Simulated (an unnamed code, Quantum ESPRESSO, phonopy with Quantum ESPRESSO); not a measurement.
# Cs3SCl (Pm-3m): zone-centre modes from displaced atoms, part 2 of 3

Aim: the zone-centre modes of Cs3SCl (Pm-3m) from the forces on displaced atoms, in more than one program.

unnamed code; DFT PBE, scalar-relativistic, plane waves, PAW (first level; the others are named where they enter).

So far. Step 2 (A probe with smearing): A gap of 1.2 eV opens on this mesh, so the crystal is taken as an insulator; the start stands at -0.11 GPa. Step 4 (Tight relaxation): The pressure is down to 0.002 GPa, small enough for phonons. The relaxed cell has a = 6.640 Å (conventional setting).

The structure was built from a prototype and need not be the compound's stable phase.

## 5. Reference phonons by linear response

Linear response needs no supercell and no finite shift, so it serves as the reference. The response to a field is asked too, for the Born charges and infrared strengths.

File input.yaml:

```yaml
crystal:
  lattice:
    - [6.6400613938, 0.0, 0.0]
    - [0.0, 6.6400613938, 0.0]
    - [0.0, 0.0, 6.6400613938]
  atoms:
    - { symbol: Cl, position: [0.0, 0.0, 0.0] }
    - { symbol: S, position: [0.5, 0.5, 0.5] }
    - { symbol: Cs, position: [0.5, 0.5, 0.0] }
    - { symbol: Cs, position: [0.5, 0.0, 0.5] }
    - { symbol: Cs, position: [0.0, 0.5, 0.5] }
kpoints:
  mp_grid: { grid: [4, 4, 4] }
hamiltonian:
  xc: pbe
scf:
  occupations: { method: fixed }
output:
  eigenvalues: true
phonons:
  method: dfpt
  dielectric: true
  rigid_motions: translations
```

Started as:

```bash
> dft run input.yaml --threads 2 --pin off --max-ram 5120MiB --backend cpu --events-out ev --progress --plain --runs-dir out
```

Numbers of over 12 decimals in the logs are rounded to 6 here.

Log:

```text
[...]
Crystal: 5 atoms, lattice volume = 292.763 Å³
Basis set: ecut = 420 eV, 5743 PW (Γ), exchange–correlation on 90×90×90 points (8 copies of the dense FFT grid, shifted against one another)
Bands: 25, of which v1, the nominal top of the filled ones, is band 20 counted from 1 (19 counted from 0)
Symmetry: 48 space group operations
k-points: 30 of 64 (irreducible under 2 space group operations, time reversal used)
[...]
SCF iter   1: F=—  HF=-18999.944558 eV  |F-HF|=—  |Δ(HF+E_count)|=         —  Δρ=2.40e-3  dr2=5.29e-2  ethr=1.77e-3  ⟨swp⟩=5.8  Hψ=3288  notcnv=0  defer=64
[...]
SCF iter   9: F=-18999.927400 eV  HF=-18999.927400 eV  |F-HF|=1.09e-11  |Δ(HF+E_count)|=   1.39e-9  Δρ=5.38e-8  dr2=1.38e-11  ethr=1.00e-12  ⟨swp⟩=15.6  Hψ=5664  notcnv=0
SCF 1 converged in 9 iterations: F = -18999.927400 eV  dr2 = 1.38e-11
[...]
DFPT response loops at Γ: preconditioner auto → none (the input reference at scf.mixing.eps_inf says where Resta's filter doesn't serve); β = 0.50; Broyden in place of MSR1
── the response to a field inside a basis, on 6×6×6 k-points: an SCF that follows is theirs, and a resumed run solves both again ──
Bands: 21, of which v1, the nominal top of the filled ones, is band 20 counted from 1 (19 counted from 0)
k-points: 10 of 216
[...]
Eigensolver: Dense (10 Hₖ)
SCF iter   1: F=—  HF=-18999.917839 eV  |F-HF|=—  |Δ(HF+E_count)|=         —  Δρ=6.48e-5  dr2=7.59e-6  ethr=1.00e-1
[...]
SCF iter   4: F=-18999.917842 eV  HF=-18999.917842 eV  |F-HF|=5.24e-9  |Δ(HF+E_count)|=   9.37e-8  Δρ=1.39e-6  dr2=7.78e-9  ethr=4.56e-10
SCF 1 converged in 4 iterations: F = -18999.917842 eV  dr2 = 7.78e-9
[...]
SCF converged after 9 iterations
Free energy (F): -18999.927400 eV
[...]
Internal energy: -18999.927400 eV  (E = F + TS)
E sigma→0 (E₀):  -18999.927400 eV
Fermi energy:    2.473832 eV
[...]
--- Band table (eV; the first three rows and the last of 30) ---
  k-point 0: bands = [... 16 lower, 0.3332, 2.4738, 2.4738, 2.4738, 3.6476, 5.1327, 5.1327, 5.5282, ... 1 higher]
  k-point 1: bands = [... 16 lower, 0.3243, 1.9741, 2.4271, 2.4271, 4.0410, 5.2116, 5.4582, 5.6379, ... 1 higher]
  k-point 2: bands = [... 16 lower, 0.3155, 1.5513, 2.3840, 2.3840, 4.8500, 4.8525, 5.7848, 6.0098, ... 1 higher]
  k-point 29: bands = [... 16 lower, 0.3111, 1.3606, 1.3606, 1.3606, 5.2579, 5.8636, 5.8636, 5.8636, ... 1 higher]
--- Phonons (Γ-DFPT): 4 representative perturbations + reference, on 30 of 64 k-points (Σ response iterations 13) ---
  k mesh reduced under 2 symmetry operations, with k and −k counted as one. Each operation leaves every solved perturbation unchanged. A smaller set is not considered because the run solves the response to a homogeneous field
  ASR residual: 1.805e-4 → 0.000e0 eV/Å²; symmetrization residual: 6.924e-6 eV/Å²
  ASR residual per site (eV/Å²): 2.89e-5 1.80e-4 2.27e-5 2.27e-5 2.27e-5
  Γ frequencies (cm⁻¹): -53.24 -53.24 -53.24 -23.07 -23.07 -23.07 0.00 0.00 0.00 48.83 48.83 48.83 141.94 141.94 141.94
  ε∞ (high-frequency dielectric tensor):
        2.574826     0.000000     0.000000
        0.000000     2.574826     0.000000
        0.000000     0.000000     2.574826
  softest optical mode at Γ: -53.24 cm⁻¹; the repairs (sum rule, projections) moved no ω² at Γ by more than (1.55 cm⁻¹)²
  Born effective charges Z* (e; rows j = field, columns β = displacement):
    site 0:
        -1.30230    0.00000   -0.00000
        -0.00000   -1.30230   -0.00000
         0.00000    0.00000   -1.30230
    site 1:
        -2.38645   -0.00000   -0.00000
        -0.00000   -2.38645   -0.00000
         0.00000    0.00000   -2.38645
    site 2:
         0.94712   -0.00000    0.00000
         0.00000    0.94712   -0.00000
        -0.00000    0.00000    1.79452
    site 3:
         0.94712   -0.00000   -0.00000
        -0.00000    1.79452    0.00000
         0.00000    0.00000    0.94712
    site 4:
         1.79452    0.00000   -0.00000
         0.00000    0.94712   -0.00000
         0.00000    0.00000    0.94712
  Z* charge neutrality: 5.565e-3 e pre-enforcement
  solved inside a basis spanned on kpoints, on 6×6×6 k-points, its susceptibility summed on 8×8×8: ε∞ is read to err by 7.5e-3, Z* by 1.9e-2 e (field_mesh: kpoints solves on kpoints); Z* is corrected for what the basis lacks
  optical modes at Γ without the LO–TO term, one row a degenerate level:
      ω (cm⁻¹)  modes    IR ((D/Å)²/amu)
        -53.24      3             5.5103
        -23.07      3             0.0000
         48.83      3             0.0099
        141.94      3            12.6972
  optical modes at Γ + LO–TO along q̂ = [1.0000, 0.0000, 0.0000]:
      ω (cm⁻¹)  modes    IR ((D/Å)²/amu)
        -53.24      2             3.6735
        -23.07      3             0.0000
         19.80      1             0.6639
         48.83      2             0.0066
         48.97      1             0.0071
        141.94      2             8.4648
        184.63      1             5.4015
  optical modes at Γ + LO–TO along q̂ = [0.0000, 1.0000, 0.0000]:
      ω (cm⁻¹)  modes    IR ((D/Å)²/amu)
        -53.24      2             3.6735
        -23.07      3             0.0000
         19.80      1             0.6639
         48.83      2             0.0066
         48.97      1             0.0071
        141.94      2             8.4648
        184.63      1             5.4015
  optical modes at Γ + LO–TO along q̂ = [0.0000, 0.0000, 1.0000]:
      ω (cm⁻¹)  modes    IR ((D/Å)²/amu)
        -53.24      2             3.6735
        -23.07      3             0.0000
         19.80      1             0.6639
         48.83      2             0.0066
         48.97      1             0.0071
        141.94      2             8.4648
        184.63      1             5.4015
```

Wall time 1.8 min (2 threads of Arm Neoverse V2, shared host); peak memory 1.5 GiB; 3.5 min of CPU time.

Worked out from the results:

```yaml
sum_rule_residual_before_enforcement: 1.80e-4 eV/Å²
miss_of_the_charge_sum_rule: 0.005565 e
estimated_error_of_the_dielectric_tensor: 0.007516
estimated_error_of_the_born_charges: 0.01876 e
highest_optical_zone_centre_mode_no_lo_to_term: 141.9 cm⁻¹
lowest_optical_zone_centre_mode: -53.24 cm⁻¹
mean_high_frequency_dielectric_constant: 2.575
largest_born_charge_in_size_third_of_the_trace: 2.386 e
highest_mode_moved_by_the_lo_to_term: 184.6 cm⁻¹
```

No LO-TO term; unit eigenvectors of the mass-weighted matrix. Modes at Γ, with each element's share of the kinetic energy (negative means imaginary):

| mode | frequency (cm⁻¹) | symmetry | Cl % | S % | Cs % |
| --- | --- | --- | --- | --- | --- |
| 1 | -53.2 | T1u | 73 | 2 | 25 |
| 2 | -53.2 | T1u | 73 | 2 | 25 |
| 3 | -53.2 | T1u | 73 | 2 | 25 |
| 4 | -23.1 | T2u | 0 | 0 | 100 |
| 5 | -23.1 | T2u | 0 | 0 | 100 |
| 6 | -23.1 | T2u | 0 | 0 | 100 |
| 7 | 0.0 | T1u | 8 | 7 | 86 |
| 8 | 0.0 | T1u | 8 | 7 | 86 |
| 9 | 0.0 | T1u | 8 | 7 | 86 |
| 10 | 48.8 | T1u | 19 | 15 | 66 |
| 11 | 48.8 | T1u | 19 | 15 | 66 |
| 12 | 48.8 | T1u | 19 | 15 | 66 |
| 13 | 141.9 | T1u | 0 | 76 | 24 |
| 14 | 141.9 | T1u | 0 | 76 | 24 |
| 15 | 141.9 | T1u | 0 | 76 | 24 |

Displacements in mode 1 (-53.2 cm⁻¹), the largest set to 1:
```
Cl1  0.16  1.00  0.27
S2   0.03  0.19  0.05
Cs3 -0.03 -0.20  0.03
Cs4 -0.03  0.09 -0.06
Cs5  0.01 -0.20 -0.06
```

Displacements in mode 4 (-23.1 cm⁻¹), the largest set to 1:
```
Cl1  0.00  0.00  0.00
S2   0.00  0.00  0.00
Cs3 -0.03  1.00  0.00
Cs4  0.03  0.00  0.00
Cs5  0.00 -1.00  0.00
```

Transverse modes; imaginary modes left out. Infrared lines, with heights relative to the strongest:

| position (cm⁻¹) | label | IR intensity ((D/Å)²/amu), degenerate modes summed, relative |
| --- | --- | --- |
| 49 | T1u | 0.1 |
| 142 | T1u | 100 |

The lowest optical mode at Γ is imaginary, 53i cm⁻¹.

## 6. Displaced cells, Quantum ESPRESSO PBE

At the zone centre all cells move alike, so single atoms of the unit cell are moved, by 0.02 Å along the few directions that symmetry leaves unlike. Plane waves with SSSP efficiency potentials: the basis doesn't move with the atoms and converges with the cutoff.

This step: DFT PBE, scalar-relativistic, plane waves, SSSP efficiency pseudopotentials (Quantum ESPRESSO 7.5).

File forces.py:

```python
import os
import numpy as np
from ase.io import read, write
from ase.calculators.espresso import Espresso, EspressoProfile
from glob import glob

def calculator(label):
    return Espresso(profile=EspressoProfile(command='mpirun -n 2 pw.x -nk 2', pseudo_dir=os.path.abspath('pseudo')), directory=label,
                    pseudopotentials={'Cl': 'Cl.upf', 'S': 'S.upf', 'Cs': 'Cs.upf'}, kpts=(4, 4, 4),
                    input_data=dict(ecutwfc=45.0, ecutrho=360.0, occupations='smearing', smearing='gaussian', degauss=0.002, conv_thr=1e-10,
                                    mixing_beta=0.7, electron_maxstep=200, tprnfor=True, tstress=False))

forces = []
for name in sorted(glob('POSCAR-*')):
    atoms = read(name, format='vasp')
    atoms.calc = calculator(name.replace('POSCAR', 'disp'))
    forces.append(atoms.get_forces())
    print(name, 'energy', round(atoms.get_potential_energy(), 6), 'eV  largest force', round(float(abs(forces[-1]).max()), 5), 'eV/A', flush=True)
np.save('forces.npy', np.array(forces))
```

File POSCAR:

```
Cl S  Cs
 1.0000000000000000
     6.6400613937999999    0.0000000000000000    0.0000000000000000
     0.0000000000000000    6.6400613937999999    0.0000000000000000
     0.0000000000000000    0.0000000000000000    6.6400613937999999
 Cl  S   Cs 
   1   1   3
Direct
  0.0000000000000000  0.0000000000000000  0.0000000000000000
  0.5000000000000000  0.5000000000000000  0.5000000000000000
  0.5000000000000000  0.5000000000000000  0.0000000000000000
  0.5000000000000000  0.0000000000000000  0.5000000000000000
  0.0000000000000000  0.5000000000000000  0.5000000000000000
```

File displace.py:

```python
import phonopy
from phonopy.interface.calculator import read_crystal_structure, write_supercells_with_displacements

cell, info = read_crystal_structure('POSCAR', interface_mode='vasp')
ph = phonopy.Phonopy(cell, supercell_matrix=[1, 1, 1], primitive_matrix='P')
ph.generate_displacements(distance=0.02)
write_supercells_with_displacements('vasp', ph.supercell, ph.supercells_with_displacements)
ph.save('phonopy_disp.yaml')
print(len(ph.supercells_with_displacements), 'displaced supercells of', len(ph.supercell), 'atoms')
```

Started as:

```bash
> python displace.py
> python forces.py
```

Log:

```text
POSCAR-001 energy -3361.049255 eV  largest force 0.00564 eV/A
POSCAR-002 energy -3361.048852 eV  largest force 0.03747 eV/A
POSCAR-003 energy -3361.048952 eV  largest force 0.03901 eV/A
```

The largest force components lie between 0.0056 and 0.039 eV/Å.

(Continued in part 3 of 3.)

[Host names and launcher messages were left out of these logs when they were recorded.]

[Logs are printed without paths, hosts, clocks, repeated set-up lines and the standing remarks that a program may print on its own settings, such as how far it seeks lower states.]

[Hosts, paths, dates, database ids (printed as entryN), source tags and the programs' standing remarks are cut or masked in the printed files.]
